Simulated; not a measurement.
# The stack of 2H-MoS2 under Ta2CS2 MXene, upper layer turned by 180° under a gate, part 4 of 4

Wanted: Fermi level and gate voltage of the stack of 2H-MoS2 under Ta2CS2 MXene, upper layer turned by 180° as it is charged.

Plane-wave DFT, LDA, built-in PAW.

So far. Step 9 (Gated layer, added electrons -10×10¹³ per cm²): Against the uncharged case this takes -5.75 V.

### Step 13. A changed input

An input spoilt on purpose, to show how the run answers: it repeats the earlier run at 1 × 10¹³ added electrons per cm² with scf.mixing to algorithm: anderson, beta: 0.001, ndim: 1, and scf.max_iter set to 50.

The input, input.yaml:

```yaml
crystal:
  lattice:
    - [3.1901735401, 0.0, 0.0]
    - [-1.5950867701, 2.7627713282, 0.0]
    - [0.0, 0.0, 53.8821542769]
  atoms:
    - { symbol: S, position: [0.3333333333, 0.6666666667, 0.3934512323] }
    - { symbol: Mo, position: [0.0, 0.0, 0.4218144272] }
    - { symbol: S, position: [0.3333333333, 0.6666666667, 0.4502133393] }
    - { symbol: S, position: [0.0, 0.0, 0.5022002867] }
    - { symbol: Ta, position: [0.6666666667, 0.3333333333, 0.5324422294] }
    - { symbol: C, position: [0.3333333333, 0.6666666667, 0.5544013061] }
    - { symbol: Ta, position: [0.0, 0.0, 0.5762904112] }
    - { symbol: S, position: [0.6666666667, 0.3333333333, 0.6065487677] }
  periodic: [true, true, false]
  symmetry: { detect: true }
total_charge: -0.008814
kpoints:
  mp_grid: { grid: [54, 54, 1] }
hamiltonian:
  xc: lda
scf:
  occupations: { method: fermi_dirac, width: 0.02585 }
  convergence: { dr2_threshold: 1.0e-10 }
  mixing: { algorithm: anderson, beta: 0.001, ndim: 1 }
  max_iter: 50
output:
  forces: true
  eigenvalues: true
  write_potential: true
  write_density: true
  volumetric_format: npy
external_charges:
  - { charge: 0, barrier: 10, axis: 3, height: 35.182, sigma: 0.25 }
  - { charge: 0.008814, axis: 3, height: 36.682, sigma: 0.33 }
```

Started as:

```console
dft run input.yaml --threads 8 --pin off --max-ram 12288MiB --backend cpu --events-out ev --progress --plain --runs-dir out
```

Numbers of over 12 decimals in the logs are rounded to 6 here.

Log:

```text
Engine: dft, aarch64-unknown-linux-gnu
Pseudopotentials: kind: paw
Pseudopotential: S, paw, valence charge 6, recommended cutoff 420 eV (normal), S.paw
Pseudopotential: Mo, paw, valence charge 14, recommended cutoff 420 eV (normal), Mo.paw
Pseudopotential: Ta, paw, valence charge 13, recommended cutoff 420 eV (normal), Ta.paw
Pseudopotential: C, paw, valence charge 4, recommended cutoff 420 eV (normal), C.paw
Functional definition: SPW92
  exchange = slater_x
  correlation = pw_c
Crystal: 8 atoms, lattice volume = 474.902 Å³
Basis set: ecut = 420 eV, 9361 PW (Γ)
Bands: 43, of which v1, the nominal top of the filled ones, is band 34 counted from 1 (33 counted from 0)
Symmetry: 6 space group operations
Space group: P3m1 (ITA 156), of the structure as read, at distance tolerance 7.8e-5 Å
k-points: 271 of 2916 (time reversal used)
Non-local potential: S, projectors of the file, l = 0: 2, l = 1: 2, l = 2: 2
Non-local potential: Mo, projectors of the file, l = 0: 3, l = 1: 2, l = 2: 2, l = 3: 1
Non-local potential: Ta, projectors of the file, l = 0: 3, l = 1: 2, l = 2: 2, l = 3: 1
Non-local potential: C, projectors of the file, l = 0: 2, l = 1: 2, l = 2: 1
PAW form: soft (Blöchl's): semilocal exchange-correlation on the pseudo side does not see the compensation charge
PAW frozen core: S, regenerated for the run's functional, and the local potential with it (the file was generated under x = pbe(κ = 0.804, μ = 0.219515), c = pbe(β = 0.066725))
PAW frozen core: Mo, regenerated for the run's functional, and the local potential with it (the file was generated under x = pbe(κ = 0.804, μ = 0.219515), c = pbe(β = 0.066725))
PAW frozen core: Ta, regenerated for the run's functional, and the local potential with it (the file was generated under x = pbe(κ = 0.804, μ = 0.219515), c = pbe(β = 0.066725))
PAW frozen core: C, regenerated for the run's functional, and the local potential with it (the file was generated under x = pbe(κ = 0.804, μ = 0.219515), c = pbe(β = 0.066725))
PAW one-centre angular grid: S, 110 points (default); XC on 64 Gauss nodes
PAW one-centre angular grid: Mo, 590 points (default); XC on 64 Gauss nodes
PAW one-centre angular grid: Ta, 590 points (default); XC on 64 Gauss nodes
PAW one-centre angular grid: C, 110 points (default); XC on 64 Gauss nodes
Initial density: superposition of atomic densities (neutral atoms: chi_scale 0, normalization atom, screened), built separately for each of the 2 bonded fragments (scf.initial_density.interfragment_charge_transfer: auto; true builds it for the cell as a whole; a typed value also counts as a typed key of the start: scf.initial_density.chi_scale says what that changes, if anything)
Initial wavefunctions: pseudopotential atomic-orbital guess
Functional: x = slater, c = lda
SCF iter   1: F=—  HF=-27941.699153 eV  |F-HF|=—  |Δ(HF+E_count)|=         —  Δρ=5.02e-2  dr2=5.10e1  ethr=3.10e-3  ⟨swp⟩=15.1  Hψ=92025  notcnv=0
preconditioner: auto → LDOS  [metal: Δε(μ)=0.006 eV  Ē_g=8.881 eV  σ=0.026 eV  W_gap=0.05  n_scr=32 (ndim 1)  ℏωp=11.3 eV  f_vac=0.716  D(μ)=2.74/eV (n_scr^D=16)  β=0.001 kept]
SCF iter   2: F=—  HF=-27941.688776 eV  |F-HF|=—  |Δ(HF+E_count)|=   1.04e-2  Δρ=5.02e-2  dr2=5.09e1  ethr=3.10e-3  ⟨swp⟩=1.0  Hψ=13821  notcnv=0
SCF iter   3: F=—  HF=-27941.675728 eV  |F-HF|=—  |Δ(HF+E_count)|=   1.30e-2  Δρ=5.02e-2  dr2=5.08e1  ethr=3.10e-3  ⟨swp⟩=1.0  Hψ=10819  notcnv=0
SCF iter   4: F=—  HF=-27941.661564 eV  |F-HF|=—  |Δ(HF+E_count)|=   1.42e-2  Δρ=5.01e-2  dr2=5.07e1  ethr=3.10e-3  ⟨swp⟩=1.1  Hψ=11185  notcnv=0
SCF iter   5: F=—  HF=-27941.646928 eV  |F-HF|=—  |Δ(HF+E_count)|=   1.46e-2  Δρ=5.01e-2  dr2=5.06e1  ethr=3.10e-3  ⟨swp⟩=1.1  Hψ=11108  notcnv=0
SCF iter   6: F=—  HF=-27941.631616 eV  |F-HF|=—  |Δ(HF+E_count)|=   1.53e-2  Δρ=5.00e-2  dr2=5.05e1  ethr=3.10e-3  ⟨swp⟩=1.1  Hψ=11131  notcnv=0
SCF iter   7: F=—  HF=-27941.616530 eV  |F-HF|=—  |Δ(HF+E_count)|=   1.51e-2  Δρ=4.99e-2  dr2=5.04e1  ethr=3.10e-3  ⟨swp⟩=1.1  Hψ=11020  notcnv=0
SCF iter   8: F=—  HF=-27941.601579 eV  |F-HF|=—  |Δ(HF+E_count)|=   1.50e-2  Δρ=4.98e-2  dr2=5.02e1  ethr=3.10e-3  ⟨swp⟩=1.1  Hψ=10996  notcnv=0
SCF iter   9: F=—  HF=-27941.586533 eV  |F-HF|=—  |Δ(HF+E_count)|=   1.50e-2  Δρ=4.98e-2  dr2=5.01e1  ethr=3.10e-3  ⟨swp⟩=1.2  Hψ=11110  notcnv=0
[...]
Mixer restart at iter 31: flushing history
iteration 31: the SCF's residuals had fallen too slowly under its mixing. It goes on by minimising its free energy, and can end on another state than longer mixing would; under `scf.algorithm: density_mixing` no SCF does so, but by `scf.convergence.dm_fallback`
[...]
SCF iter  35: F=—  HF=-27937.115210 eV  |F-HF|=—  |Δ(HF+E_count)|=   2.79e-4  Δρ=6.37e-5  dr2=3.33e-5  ethr=1.47e-6  ⟨swp⟩=9.8  Hψ=82099  notcnv=0
SCF iter  36: F=—  HF=-27937.115199 eV  |F-HF|=—  |Δ(HF+E_count)|=   1.10e-5  Δρ=1.32e-5  dr2=4.28e-6  ethr=4.90e-8  ⟨swp⟩=6.2  Hψ=58606  notcnv=0
SCF iter  37: F=—  HF=-27937.115199 eV  |F-HF|=—  |Δ(HF+E_count)|=   4.79e-7  Δρ=6.15e-6  dr2=1.39e-6  ethr=6.30e-9  ⟨swp⟩=3.9  Hψ=37254  notcnv=0
SCF iter  38: F=—  HF=-27937.115198 eV  |F-HF|=—  |Δ(HF+E_count)|=   1.30e-7  Δρ=1.61e-6  dr2=1.03e-7  ethr=2.05e-9  ⟨swp⟩=1.9  Hψ=27020  notcnv=0
```

Run time: 10 min. Hardware: 8 threads of Arm Neoverse V2, shared host; peak memory 9.3 GiB.

Residual by cycle:

cycle, log10 residual and a bar from the least value:
```
        1        1.7 ##############################
        4        1.7 ##############################
        8        1.7 ##############################
       11        1.7 ##############################
       14        1.7 ##############################
       18        1.7 ##############################
       21        1.7 ##############################
       25        1.7 ##############################
       28        1.7 ##############################
       31        1.7 ##############################
       35       -4.5 #########
       38       -7.0
```

The run was cut off at its time limit.

After 38 cycles the residual stands at 1.0e-7.

The fault put into the input: mixing far too weak.

### Step 14. The same run with other settings

This step: plane-wave DFT, LDA, built-in PAW, but for the change named below.

Another changed input: it repeats the earlier run at 1 × 10¹³ added electrons per cm² with kpoints.mp_grid.grid from [54, 54, 1] to [18, 18, 1], hamiltonian.xc from lda to rpbe and scf.n_extra_bands to 4.

Changes to input.yaml since step 13:

```diff
@@ -18,5 +18,5 @@
 kpoints:
-  mp_grid: { grid: [54, 54, 1] }
+  mp_grid: { grid: [18, 18, 1] }
 hamiltonian:
-  xc: lda
+  xc: rpbe
 scf:
@@ -24,4 +24,3 @@
   convergence: { dr2_threshold: 1.0e-10 }
-  mixing: { algorithm: anderson, beta: 0.001, ndim: 1 }
-  max_iter: 50
+  n_extra_bands: 4
 output:
```

Log:

```text
[...]
Crystal: 8 atoms, lattice volume = 474.902 Å³
Basis set: ecut = 420 eV, 9361 PW (Γ), exchange–correlation on 48×48×750 points (8 copies of the dense FFT grid, shifted against one another)
Bands: 39, of which v1, the nominal top of the filled ones, is band 34 counted from 1 (33 counted from 0)
Symmetry: 6 space group operations
[...]
k-points: 37 of 324 (time reversal used)
[...]
SCF iter   1: F=—  HF=-28738.173306 eV  |F-HF|=—  |Δ(HF+E_count)|=         —  Δρ=5.04e-2  dr2=4.53e1  ethr=3.10e-3  ⟨swp⟩=13.4  Hψ=10921  notcnv=0
[...]
SCF iter  22: F=-28733.785696 eV  HF=-28733.785696 eV  |F-HF|=2.84e-10  |Δ(HF+E_count)|=  8.37e-11  Δρ=2.39e-8  dr2=4.71e-12  ethr=1.00e-12  ⟨swp⟩=23.8  Hψ=14471  notcnv=0
SCF 1 converged in 22 iterations: F = -28733.785696 eV  dr2 = 4.71e-12
[...]
SCF converged after 22 iterations
Free energy (F): -28733.785696 eV
[...]
Internal energy: -28733.784212 eV  (E = F + TS)
E sigma→0 (E₀):  -28733.784954 eV
Entropy (-TS):   -0.001484 eV (-0.186 meV/atom)
Fermi energy:    -4.776671 eV
[...]
--- Forces (eV/Å), atoms and charges each counted from 1 ---
  atom   1  S      0.00000000    -0.00000000    -0.80449969
  atom   2  Mo     0.00000000    -0.00000000    -0.01656396
  atom   3  S      0.00000000    -0.00000000     0.43028831
  atom   4  S     -0.00000000     0.00000000    -0.45010907
  atom   5  Ta    -0.00000000     0.00000000    -0.23876015
  atom   6  C      0.00000000    -0.00000000    -0.00060707
  atom   7  Ta     0.00000000    -0.00000000     0.24098120
  atom   8  S      0.00000000    -0.00000000     0.74678425
  external charge   1     0.00000000     0.00000000     0.09328103
  external charge   2     0.00000000     0.00000000    -0.00079651
  max |Σ_I F_I| component, the external charges' with the atoms': 1.65e-6 eV/Å
--- Band table (eV; the first three rows and the last of 37) ---
  k-point 0: bands = [... 30 lower, -5.4126, -5.4126, -5.3938, -4.9084, -4.9084, -4.7574, -2.8582, -2.8582, ... 1 higher]
  k-point 1: bands = [... 30 lower, -5.8276, -5.7141, -5.4299, -5.0500, -4.6509, -4.4598, -2.9131, -2.8505, ... 1 higher]
  k-point 2: bands = [... 30 lower, -6.2933, -6.1076, -5.5770, -5.3257, -4.3670, -4.1554, -2.9941, -2.9030, ... 1 higher]
  k-point 36: bands = [... 30 lower, -8.0588, -7.6990, -5.6464, -4.0424, -3.8305, -3.7509, -3.7304, -2.4060, ... 1 higher]
```

The job ended after 22 s (8 threads; peak memory 1.4 GiB; 2.8 min of CPU time).

| quantity | this run | earlier run | difference |
| --- | --- | --- | --- |
| potential beyond the upper barrier and gate, less the barrier, from the Fermi level (eV) | 4.471 | 4.788 | -0.32 |

It moves by -0.317 eV.

The change shows in the results, which are not taken further.

### Step 15. Results

| Quantity | Value |
| --- | --- |
| gap with uncharged gates | none |
| gate voltage at 10×10¹³ holes per cm² | -5.75 V |
| gate voltage at 10×10¹³ electrons per cm² | +5.55 V |
| total capacitance near 6.5×10¹³ holes per cm² | 2.78 µF/cm² |

**Reading.** Putting 10×10¹³ holes per cm² on the layer takes -5.75 V on the gate; how far the Fermi level moves against the bands is taken for single layers without spin and with an even electron count alone. Plates 4 Å apart would give 2.21 µF/cm² in vacuum; the computed total runs from 2.8 to 2.90 µF/cm². A value over that of the plates means that the screening charge has its centre outside the outer atoms; a low density of states works the other way. Few carriers sample few k-points, so the slopes at the lowest densities depend on the mesh and on the temperature. The gates are charged sheets behind model barriers, not atoms. The main runs have no spin polarisation; a magnetic state could lie lower and would change these results. Spin-orbit coupling is left out, which matters for the bands of elements this heavy. The MXene's terminations sit over the metal atoms of its far layer; the site over carbon or nitrogen, which some compounds prefer, was not run.

[Logs are printed without paths, hosts, clocks, repeated set-up lines and the standing remarks that a program may print on its own settings, such as how far it seeks lower states.]

[Hosts, paths, dates, database ids (printed as entryN), source tags and the programs' standing remarks are cut or masked in the printed files.]

[Maps of the electrostatic potential energy from the program leave out the sawtooth potential of an applied field or a dipole correction, so their vacuum need not be flat; planar profiles and work functions include it.]
